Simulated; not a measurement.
# NaH/NaF: band offsets and transmission through a thin layer, part 3 of 4

Is the second crystal in NaH/NaF a barrier for electrons, for holes, or both? The lead is NaH rock salt(001) and the layer set into it NaF rock salt(001), on a common net of side 3.422 Å (+0.0 % and +3.0 % against typed lattice constants near PBE's). Layer spacings come from each crystal relaxed along the normal on that net, and the joins take the mean spacing. The first steps treat the bulk crystals alone. r2SCAN has lattice constants of its own, so the true strain differs.

r2SCAN DFT, plane waves, PAW files (the session's first sound run).

So far, slowest decay in the lead, at its filling level (Å⁻¹): step 6 (T(E) of the stack, stack NaH 8 / NaF 2, barrier thickness …) 0.372.

**7. T(E) of the stack, stack NaH 8 / NaF 3, barrier thickness 6.83 Å**

Level of this step: r2SCAN DFT, plane waves, PAW files; ballistic transmission by layer matching, the first crystal as both leads.

System of this step: NaH (8) / NaF (3). The cell holds 22 atoms: 8 H, 11 Na and 3 F. Cell: a = 3.422 Å, b = 3.422 Å, c = 25.969 Å, α = 86.2°, β = 86.2°, γ = 90.0°. Regions: 0: NaH, 16 atoms (8 H and 8 Na); 1: NaF, 6 atoms (3 F and 3 Na). The structure's axis is c.

A thicker layer on the same net, with the same lead.

input.yaml reads:

```yaml
crystal:
  lattice:
    - [3.422, 0.0, 0.0]
    - [0.0, 3.422, 0.0]
    - [1.711, 1.711, 25.8557290683]
  atoms:
    - { symbol: H, position: [0.0, 0.0, 0.0] }
    - { symbol: Na, position: [0.5, 0.5, 0.0] }
    - { symbol: H, position: [0.4538580218, 0.4538580218, 0.0922839564] }
    - { symbol: Na, position: [-0.0461419782, -0.0461419782, 0.0922839564] }
    - { symbol: H, position: [-0.0922839564, -0.0922839564, 0.1845679127] }
    - { symbol: Na, position: [0.4077160436, 0.4077160436, 0.1845679127] }
    - { symbol: H, position: [0.3615740655, 0.3615740655, 0.2768518691] }
    - { symbol: Na, position: [-0.1384259345, -0.1384259345, 0.2768518691] }
    - { symbol: H, position: [-0.1845679127, -0.1845679127, 0.3691358254] }
    - { symbol: Na, position: [0.3154320873, 0.3154320873, 0.3691358254] }
    - { symbol: H, position: [0.2692901091, 0.2692901091, 0.4614197818] }
    - { symbol: Na, position: [-0.2307098909, -0.2307098909, 0.4614197818] }
    - { symbol: H, position: [-0.2768518691, -0.2768518691, 0.5537037381] }
    - { symbol: Na, position: [0.2231481309, 0.2231481309, 0.5537037381] }
    - { symbol: H, position: [0.1770061528, 0.1770061528, 0.6459876945] }
    - { symbol: Na, position: [-0.3229938472, -0.3229938472, 0.6459876945] }
    - { symbol: F, position: [-0.3678755321, -0.3678755321, 0.7357510642] }
    - { symbol: Na, position: [0.1321244679, 0.1321244679, 0.7357510642] }
    - { symbol: F, position: [0.0885030764, 0.0885030764, 0.8229938472] }
    - { symbol: Na, position: [-0.4114969236, -0.4114969236, 0.8229938472] }
    - { symbol: F, position: [-0.4551183151, -0.4551183151, 0.9102366303] }
    - { symbol: Na, position: [0.0448816849, 0.0448816849, 0.9102366303] }
kpoints:
  mp_grid: { grid: [8, 8, 1] }
scf:
  occupations: { method: fixed }
  max_iter: 120
hamiltonian:
  xc: r2scan
output:
  eigenvalues: true
  transmission:
    leads: [[6, 8]]
    kpoints: [[0.0, 0.0], [0.0, 0.5]]
    e_range: [-1.5, 6.4]
    de: 0.1
  write_potential: true
  write_density: true
  volumetric_format: npy
  elf: true
```

Command:

```bash
> dft run input.yaml --threads 4 --pin off --max-ram 8192MiB --backend cpu --events-out ev --progress --plain --runs-dir out
```

Numbers of over 12 decimals in the logs are rounded to 6 here.

Output:

```text
Warning: crystal.symmetry: narrowed to the stabiliser of the k-point mesh — unitary ops 16 → 4; excluded 12 operations that carry a point of the 8×8×1 mesh (shift [0, 0, 0]) off the mesh (the run samples exactly the mesh kpoints.mp_grid names, as under crystal.symmetry.detect: false, and its converged state has the mesh's symmetry, not the crystal's; ε∞, the Born charges and the force constants of a linear response (`dielectric:` by the response, `phonons.method: dfpt`) are averaged over those of the crystal's operations that the state keeps within a tolerance, where `mesh_tensors`, `unaveraged_element` or `gamma_mean_max_change_ev_ang2` stands beside them; [rest of the remark cut]
[...]
Crystal: 22 atoms, lattice volume = 302.773 Å³
Basis set: ecut = 500 eV, 7643 PW (Γ), exchange–correlation on 100×100×768 points (64 copies of the dense FFT grid, shifted against one another)
Bands: 86, of which v1, the nominal top of the filled ones, is band 64 counted from 1 (63 counted from 0)
Symmetry: 4 space group operations
k-points: 21 of 64
[...]
SCF iter   1: F=—  HF=-18944.956597 eV  |F-HF|=—  |Δ(HF+E_count)|=         —  Δρ=8.23e-3  dr2=1.12e-1  dr2_τ=8.35e-2  ethr=1.77e-3  ⟨swp⟩=4.9  Hψ=5330  notcnv=0  defer=398
[...]
SCF iter   7: F=-18945.048652 eV  HF=-18945.048652 eV  |F-HF|=9.42e-9  |Δ(HF+E_count)|=   6.99e-8  Δρ=2.73e-6  dr2=1.16e-8  dr2_τ=1.87e-9  ethr=7.81e-11  ⟨swp⟩=14.9  Hψ=9200  notcnv=0
SCF 1 converged in 7 iterations: F = -18945.048652 eV  dr2 = 1.16e-8
[...]
transmission: 12 of 72 steps passed
transmission: 20 of 72 steps passed
[...]
transmission: 72 of 72 steps passed
SCF converged after 7 iterations
Free energy (F): -18945.048652 eV
[...]
Internal energy: -18945.048652 eV  (E = F + TS)
E sigma→0 (E₀):  -18945.048652 eV
Fermi energy:    1.149308 eV
[...]
--- Band table (eV; the first three rows and the last of 21) ---
  k-point 0: bands = [... 60 lower, -0.6706, -0.0717, 0.4636, 0.8945, 5.4810, 6.4668, 6.7164, 7.7586, ... 18 higher]
  k-point 1: bands = [... 60 lower, -0.5280, 0.0391, 0.5501, 0.9443, 5.7672, 6.6438, 6.8627, 7.6591, ... 18 higher]
  k-point 2: bands = [... 60 lower, -0.1641, 0.3083, 0.7129, 0.9897, 6.4631, 6.9547, 6.9912, 7.0830, ... 18 higher]
  k-point 20: bands = [... 60 lower, 1.1034, 1.1041, 1.1490, 1.1493, 6.3856, 6.3856, 6.6115, 6.6116, ... 18 higher]
--- Transmission ---
  basis      : 121 plane waves across, 36 finite elements along
  points     : 2, as listed
[...]
channels       : 0.000000e0 a spin
[...]
slowest decay  : 0.3709 /Å at (0.0000, 0.0000)
  junction   : crystal 0 to crystal 0, 8.72 to 32.19 Å
    transmission   : 0.000000e0 a spin
[...]
```

Elapsed: 26 s, on 4 threads of Arm Neoverse V1, shared host; peak memory 1.6 GiB.

Numbers from this step:

```yaml
free_energy: -18945.0487 eV
fermi_energy: 1.149 eV
gap_on_the_k_mesh: 4.332 eV
potential_step_in_the_lower_lead: 0.1 meV
```

One spin. Table of transmission, mean over the listed wavevectors by energy, zero at the highest filled level on the SCF mesh:

```csv
energy (eV),"transmission, mean over the listed wavevectors"
-1.50,0.00189
-1.30,0.00147
-1.10,0.00114
-0.90,8.7e-4
-0.60,5.2e-4
-0.40,3.1e-4
-0.20,1.1e-4
0.00,0
0.20,0
0.40,0
0.60,0
0.80,0
1.10,0
1.30,0
1.50,0
1.70,0
1.90,0
2.10,0
2.30,0
2.60,0
2.80,0
3.00,0
3.20,0
3.40,0
3.60,0
3.80,0
4.10,0
4.30,0
4.50,1.3e-5
4.70,3.9e-5
4.90,6.3e-5
5.10,8.6e-5
5.30,1.1e-4
5.50,0.242
5.80,0.345
6.00,0.388
6.20,0.424
6.40,0.454
```

ELF in the ca plane at fractional y = 0.045, with atoms of H and F and Na within 0.2 Å of it. It is the smooth field of the valence electrons, not physical close to the nuclei.

Ten even steps from '0' (0.14 × 1e-1) to '9' (9.96 × 1e-1), each cell a mean:
```
99821555403999993025420179997200000000100000
99810355203999992025520289998300000003665310
87400000001799971001100169997200000003777510
11000000000122210000000012222000000001222200
00000111100000000134541000000014555300000000
43100000000000000257873000000038999710132002
99610000000221100024552000000038999810355203
99810243102798751000000000000026899710244203
99821555403999982001100035432001123200011002
```
Columns run along c (16.0 Å, from fractional 0.00 to 0.62 of the cell), rows up along a (3.4 Å).

Electrostatic potential energy in the ca plane at fractional y = 0.045, with atoms of H and F and Na within 0.2 Å of it. With pseudopotentials it is smooth inside the atoms' cores, unlike the true potential.

Values in eV, 5 rows by 16 columns, each cell a mean:
```
  2   1 -13   1   4   5  -1  -9   4   6   6   2   2   5   5   5
  6   4   0   4   6   6   3  -1   5   6   5   3   2   5   6   5
  5   5   5   5   4   4   5   5   5   2   4   5   5   4   2   4
  6   4   2   5   5   5   5   5   5   1   3   6   6   3 -10   2
 -1   1 -11   2   5   6   3   1   5   4   4   5   5   4  -4   3
```
Columns run along c (16.0 Å, from fractional 0.00 to 0.62 of the cell; values clipped at the 3rd and 97th percentile), rows up along a (3.4 Å).

Valence density in the ca plane at fractional y = 0.045, with atoms of H and F and Na within 0.2 Å of it. It is the smooth field of the valence electrons, not physical close to the nuclei.

Ten steps, logarithmic in the rise over the least value, from '0' (0.02 × 1e0 e/Å³) to '9' (9.50 × 1e0 e/Å³), each cell a mean:
```
43112799511233310035520011111000010000000000
22101366300123210035520011211000110000010000
11000011000111110012210001111000110000010000
00000000000000000000000000110000000000000000
00000000000000000000000000100000111000011000
00000000000000000001100000110001121100233100
11000010000000000000000000110001121100365300
32101354100111100000000000100000111000255200
53212698510123210012210001110000010000122100
```
Columns run along c (16.0 Å, from fractional 0.00 to 0.62 of the cell), rows up along a (3.4 Å).

At the listed wavevectors the lead's channels close after -0.10 eV and open again at +4.50 eV (grid energies). At +4.70 eV, 0.2 eV over the upper of these grid energies, the mean transmission is 3.9e-5, and at -0.30 eV it is 2.1e-4. In the worse lead the potential repeats within 0.1 meV, which the program lets pass.

**8. Transmission through the layer, stack NaH 8 / NaF 5, barrier thickness 11.34 Å**

System of this step: NaH (8) / NaF (5). The cell holds 26 atoms: 8 H, 13 Na and 5 F. Cell: a = 3.422 Å, b = 3.422 Å, c = 30.463 Å, α = 86.8°, β = 86.8°, γ = 90.0°. Regions: 0: NaH, 16 atoms (8 H and 8 Na); 1: NaF, 10 atoms (5 F and 5 Na). The structure's axis is c.

A thicker layer on the same net, with the same lead.

input.yaml reads:

```yaml
crystal:
  lattice:
    - [3.422, 0.0, 0.0]
    - [0.0, 3.422, 0.0]
    - [1.711, 1.711, 30.3671805917]
  atoms:
    - { symbol: H, position: [0.0, 0.0, 0.0] }
    - { symbol: Na, position: [0.5, 0.5, 0.0] }
    - { symbol: H, position: [0.4607130309, 0.4607130309, 0.0785739383] }
    - { symbol: Na, position: [-0.0392869691, -0.0392869691, 0.0785739383] }
    - { symbol: H, position: [-0.0785739383, -0.0785739383, 0.1571478765] }
    - { symbol: Na, position: [0.4214260617, 0.4214260617, 0.1571478765] }
    - { symbol: H, position: [0.3821390926, 0.3821390926, 0.2357218148] }
    - { symbol: Na, position: [-0.1178609074, -0.1178609074, 0.2357218148] }
    - { symbol: H, position: [-0.1571478765, -0.1571478765, 0.314295753] }
    - { symbol: Na, position: [0.3428521235, 0.3428521235, 0.314295753] }
    - { symbol: H, position: [0.3035651544, 0.3035651544, 0.3928696913] }
    - { symbol: Na, position: [-0.1964348456, -0.1964348456, 0.3928696913] }
    - { symbol: H, position: [-0.2357218148, -0.2357218148, 0.4714436296] }
    - { symbol: Na, position: [0.2642781852, 0.2642781852, 0.4714436296] }
    - { symbol: H, position: [0.2249912161, 0.2249912161, 0.5500175678] }
    - { symbol: Na, position: [-0.2750087839, -0.2750087839, 0.5500175678] }
    - { symbol: F, position: [-0.3132226932, -0.3132226932, 0.6264453863] }
    - { symbol: Na, position: [0.1867773068, 0.1867773068, 0.6264453863] }
    - { symbol: F, position: [0.1496364574, 0.1496364574, 0.7007270851] }
    - { symbol: Na, position: [-0.3503635426, -0.3503635426, 0.7007270851] }
    - { symbol: F, position: [-0.387504392, -0.387504392, 0.7750087839] }
    - { symbol: Na, position: [0.112495608, 0.112495608, 0.7750087839] }
    - { symbol: F, position: [0.0753547587, 0.0753547587, 0.8492904827] }
    - { symbol: Na, position: [-0.4246452413, -0.4246452413, 0.8492904827] }
    - { symbol: F, position: [-0.4617860907, -0.4617860907, 0.9235721815] }
    - { symbol: Na, position: [0.0382139093, 0.0382139093, 0.9235721815] }
kpoints:
  mp_grid: { grid: [8, 8, 1] }
scf:
  occupations: { method: fixed }
  max_iter: 120
hamiltonian:
  xc: r2scan
output:
  eigenvalues: true
  transmission:
    leads: [[6, 8]]
    kpoints: [[0.0, 0.0], [0.0, 0.5]]
    e_range: [-1.5, 6.4]
    de: 0.1
  write_potential: true
  write_density: true
  volumetric_format: npy
```

Output:

```text
[...]
Crystal: 26 atoms, lattice volume = 355.602 Å³
Basis set: ecut = 500 eV, 9011 PW (Γ), exchange–correlation on 100×100×900 points (64 copies of the dense FFT grid, shifted against one another)
Bands: 106, of which v1, the nominal top of the filled ones, is band 80 counted from 1 (79 counted from 0)
Symmetry: 4 space group operations
k-points: 21 of 64
[...]
k-point 20: bands = [... 76 lower, 1.3667, 1.3667, 1.4120, 1.4120, 6.6484, 6.6484, 6.8745, 6.8745, ... 22 higher]
--- Transmission ---
  basis      : 121 plane waves across, 42 finite elements along
  points     : 2, as listed
[...]
channels       : 0.000000e0 a spin
[...]
slowest decay  : 0.3690 /Å at (0.0000, 0.0000)
  junction   : crystal 0 to crystal 0, 8.72 to 36.70 Å
    transmission   : 0.000000e0 a spin
[...]
[key lines of the parts left out:]
SCF converged after 7 iterations
Free energy (F): -23547.702924 eV
Fermi energy:    1.412032 eV
```

The job ended after 35 s (4 threads; peak memory 2 GiB; 2.3 min of CPU time).

One spin. The transmission, mean over the listed wavevectors by energy, zero at the highest filled level on the SCF mesh:

```csv
energy (eV),"transmission, mean over the listed wavevectors"
-1.5000,1.9e-5
-1.3000,1.3e-5
-1.0000,7.2e-6
-0.8000,5.0e-6
-0.5000,2.5e-6
-0.3000,1.3e-6
0.0000,0
0.2000,0
0.5000,0
0.7000,0
1.0000,0
1.2000,0
1.5000,0
1.7000,0
2.0000,0
2.2000,0
2.5000,0
2.7000,0
3.0000,0
3.2000,0
3.5000,0
3.7000,0
4.0000,0
4.2000,0
4.5000,3.1e-9
4.7000,1.0e-8
5.0000,2.3e-8
5.2000,3.5e-8
5.4000,0.496
5.5000,0.445
5.7000,0.388
6.0000,0.389
6.2000,0.419
```

At the listed wavevectors the lead's channels close after -0.10 eV and open again at +4.50 eV (grid energies). At +4.70 eV, 0.2 eV over the upper of these grid energies, the mean transmission is 1.0e-8, and at -0.30 eV it is 1.3e-6. In the worse lead the potential repeats within 0.4 meV, which the program lets pass.

(Part 3 of 4 ends here.)

[Logs are printed without paths, hosts, clocks, repeated set-up lines and the standing remarks that a program may print on its own settings, such as how far it seeks lower states.]

[Hosts, paths, dates, database ids (printed as entryN), source tags and the programs' standing remarks are cut or masked in the printed files.]
